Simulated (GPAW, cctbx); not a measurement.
# Bonding in Al2Au as X-rays see it

Question: by how much does bonding change the X-ray structure factors of Al2Au, and what does a routine refinement make of it?

The structure was built from the fluorite structure type, with a starting volume within about 10 % of a database entry's, and then relaxed; it need not be the stable form. All numbers below are calculated.

**1. Relax the structure**

The density hangs on the geometry, so cell and atoms are relaxed first, with the symmetry held. The cutoff is set higher than for the density because stress converges slowly with plane waves.

Settings: GPAW 26.7.0, PBE, 570 eV, 6×6×6 k-points, Fermi–Dirac width 0.1 eV, BFGS to 0.03 eV/Å.

```text
cell
1.0
     0.000000000    2.921804902    2.921804902
     2.921804902    0.000000000    2.921804902
     2.921804902    2.921804902    0.000000000
Au Al
1 2
Direct
0.000000000 0.000000000 0.000000000
0.250000000 0.250000000 0.250000000
0.750000000 0.750000000 0.750000000
```

```console
$ OMP_NUM_THREADS=1 gpaw python run.py > gpaw.log
```

```text
BFGS:    0      -11.694355        1.617037
BFGS:    1      -11.793640        1.249381
BFGS:    2      -11.954540        0.154146
BFGS:    3      -11.957408        0.018081
cell  4.2902 4.2902 4.2902  60.00 60.00 60.00
volume 55.835 A^3, largest force 0.000 eV/A, largest stress 0.16 GPa
```

After 3 steps the volume has changed by +11.9 % and the energy by -0.263 eV; the largest stress left is 0.16 GPa. It took 73 s on 1 core of Intel(R) Xeon(R) Processor @ 2.80GHz (Skylake/Cascade Lake) (shared host), peak memory 0.19 GiB.

Relaxed structure: Fm-3m (no. 225), a = 6.0672 Å, b = 6.0672 Å, c = 6.0672 Å, α = 90.00°, β = 90.00°, γ = 90.00°.

| atom | mult. | x | y | z |
| --- | --- | --- | --- | --- |
| Au1 | 4 | 0 | 0 | 0 |
| Al1 | 8 | 1/4 | 3/4 | 3/4 |

**2. The all-electron density**

X-rays see the whole electron density, so the PAW density is rebuilt with its core regions. Subtracting spherical free atoms from the same code cancels the cores and leaves the deformation density Δρ, the part due to bonding.

Settings: PBE, 450 eV, 7×7×7 k-points, Fermi–Dirac width 0.1 eV; primitive cell of 3 atoms.

```console
$ OMP_NUM_THREADS=1 gpaw python run.py > gpaw.log
```

```text
|iter:   1|       0s |  -13.536821 | +0.38 |       |
|iter:   2|       2s |  -13.025410 | -1.66 | -0.78 |
|iter:   3|       3s |  -11.957963 | -0.92 | -0.84 |
...
|iter:   7|      10s |  -11.916033c| -5.36 | -2.93 |
|iter:   8|      13s |  -11.916032c| -7.04 | -3.99 |
|iter:   9|      15s |  -11.916032c| -7.46c| -4.30c|
```

```text
grid (42, 42, 42)  electrons 105.000  moved by bonding 0.848 e
deformation density beyond 0.5 A of the nuclei: max 0.073, min -0.279 e/A^3
atom        x       y       z   Voronoi charge  moment
Au1    0.0000  0.0000  0.0000      0.046       0.00
Al2    0.2500  0.2500  0.2500     -0.023       0.00
Al3    0.7500  0.7500  0.7500     -0.023       0.00
mean inner potential of superposed free atoms 19.145 V
total magnetic moment 0.000 muB
```

Deformation density in a plane through the shortest contact of the Au atom at the origin, in 0.01 e/Å³ (clipped at ±99); x from -1.6 to 4.2 Å, y from 2.4 down to -2.4 Å:

```text
 -1   .   .  -2  -6  -3  -2  -2  -2  -2  -2  -2  -3  -6  -4   .
 -1  -4  -2  -3  -3  -1  -1  -1  -1  -2  -1  -1  -1  -3  -4  -3
  1  -1   1   4   4   3   1   0  -1  -2  -2  -1   1   1  -1  -4
  3   4   6   7   5   3   2   2   0  -2  -3  -2   1   3   2  -1
  3   5   4  -5 -12  -6   0   4   2  -2  -6  -5  -2   0   1   0
  4   6  -5 -23   .  -6  -8   5   5  -2  -4   .  -4  -4  -2  -1
  5   6 -11   .   .   . -19   4   6  -1   .   .   .  -6  -4  -2
  3   6  -5 -12   . -23 -10   5   5  -1  -3   .  -3  -4  -2  -1
  1   4   2  -4 -11  -8   2   6   4   0  -2   0   2   3   2   1
  0   1   2   3   5   7   6   4   3   3   3   5   7   6   4   2
 -1   0   1   2   4   4   2  -1   0   3   5   5  -1  -7  -3   1
 -2  -1  -1  -1  -2  -3  -2  -3  -3   4   6  -3 -22 -18  -9  -6
 -2  -2  -2  -3  -6  -4   .   .  -2   4   6 -10   .   .   . -19
```

Atoms in or within 0.15 Å of the plane: Au (0.0, 0.0), Al (2.6, 0.0) Å. Dots mark points within about 0.45 Å of a nucleus; large values next to them are atomic features.

Al gains most (-0.02 e) and Au loses most (+0.05 e), which isn't the order of electronegativity: valence and coordination count too, and Voronoi cells cut space at the midplane whatever the atoms' sizes. Along the shortest contact from the Au atom at the map's origin, Au–Al at 2.63 Å, Δρ is +0.07 e/Å³ at the midpoint: little piles up between the atoms, as is usual in a metallic crystal, which this run finds. At the midpoints of other shortest contacts it is +0.03 (Al–Al, 3.03 Å) e/Å³. Point values carry grid noise of about 0.01 e/Å³. The run needed 9 iterations, 27 s.

**3. From the density to structure factors**

The Fourier components of Δρ, added to those of the free atoms, give the static X-ray structure factors; the Mott–Bethe relation turns them into the Fourier components V of the potential that fast electrons feel.

```text
static structure factors of the conventional cell: F in electrons, V (Mott-Bethe) in volts
   h  k  l      d  |F| table  |F| free   |F| DFT   change   |V| free  |V| DFT  change %
   1  1  1  3.5029   287.854   287.617   287.314   -0.302     7.148    7.224      1.1
   0  2  0  3.0336   202.553   202.195   201.558   -0.637     1.852    1.972      6.5
   0  2  2  2.1451   327.734   327.532   325.830   -1.702     8.732    8.893      1.8
   1  3  1  1.8293   245.667   245.427   244.349   -1.078     4.847    4.921      1.5
   2  2  2  1.7514   177.685   177.551   177.277   -0.275     2.169    2.186      0.8
   0  4  0  1.5168   289.447   289.007   288.907   -0.100     6.185    6.190      0.1
   1  3  3  1.3919   220.978   220.755   221.055    0.300     3.787    3.775     -0.3
   0  4  2  1.3567   161.593   161.581   161.510   -0.071     1.904    1.907      0.1
   2  4  2  1.2385   263.258   262.971   263.390    0.419     4.943    4.930     -0.3
   3  3  3  1.1676   203.488   203.459   203.560    0.101     3.149    3.146     -0.1
   1  5  1  1.1676   203.488   203.459   203.778    0.319     3.149    3.140     -0.3
   0  4  4  1.0725   243.181   243.072   243.495    0.423     4.177    4.167     -0.2
   1  5  3  1.0255   190.170   190.246   190.491    0.245     2.714    2.709     -0.2
   2  4  4  1.0112   142.713   142.940   143.020    0.080     1.449    1.448     -0.1
```

The largest X-ray change is -1.70 e on 022, 0.5 % of |F|. For electrons V goes as (Z − F)/g², so a change of F counts against Z − F, which is small at low angle and wherever the atoms' terms cancel: |V| of 020 moves by +6.5 % (1.85 to 1.97 V) against -0.3 % in |F|. The tabulated Hartree–Fock atoms differ from the free DFT atoms by up to 0.44 e, so the choice of reference atom matters too.

**4. What a spherical-atom refinement makes of it**

Routine crystallography fits spherical atoms. To see the bias, intensities are simulated from tabulated atoms plus the DFT change ΔF, so that bonding alone can misfit (3694 reflections of the full sphere, merged to the counts below, to 0.4 Å, 1 % proportional noise plus counting noise, assumed isotropic U as listed, Δρ smeared by the mean U) and refined with cctbx over different ranges.

| range | data | R1 | GooF | U Au1 (true 0.0049) | U Al1 (true 0.0092) | largest shift (Å) | Δρ max, min (e/Å³) |
| --- | --- | --- | --- | --- | --- | --- | --- |
| all data | 127 | 0.0017 | 1.12 | 0.0049 | 0.0092 | 0.0000 | 0.13, -0.26 |
| low resolution, d > 0.84 | 22 | 0.0019 | 1.47 | 0.0047 | 0.0088 | 0.0000 | 0.09, -0.11 |
| high order, d < 0.75 | 101 | 0.0014 | 0.95 | 0.0049 | 0.0092 | 0.0000 | 0.19, -0.18 |
| occupancies free, d > 0.7 | 33 | 0.0018 | 1.43 | 0.0048 | 0.0091 | 0.0000 | 0.10, -0.13 |

With all data GooF is 1.12, diluted by the many high-angle data; the misfit shows at low resolution; the top residual peak, near noise level, lies 0.82 Å from Au and 2.26 Å from Al. No U is off by more than 3 s.u. at low resolution. Symmetry fixes every coordinate, so the shifts are zero by construction. With Au1 held at 1 and the scale free, the other occupancies refine to Al1 1.001(0.005), within three s.u. of full.

**5. Answer**

Bonding moves 0.85 e in the primitive cell of Al2Au and changes the structure factors of the conventional cell in the table above by at most 1.70 e (022, 0.5 %). The shortest bond, Au–Al, has Δρ = +0.07 e/Å³ at its midpoint, with no localised bond charge. With all data GooF is 1.12, diluted by the many high-angle data. Limits: static density, frozen cores, no spin–orbit coupling.

[Outputs are excerpts: Python notices, other lines and further rows are left out; steps that failed or that the build refused (PBEsol, TPSS) are not shown.]

[Logs are printed without paths, hosts, clocks, repeated set-up lines and the standing remarks that a program may print on its own settings, such as how far it seeks lower states.]
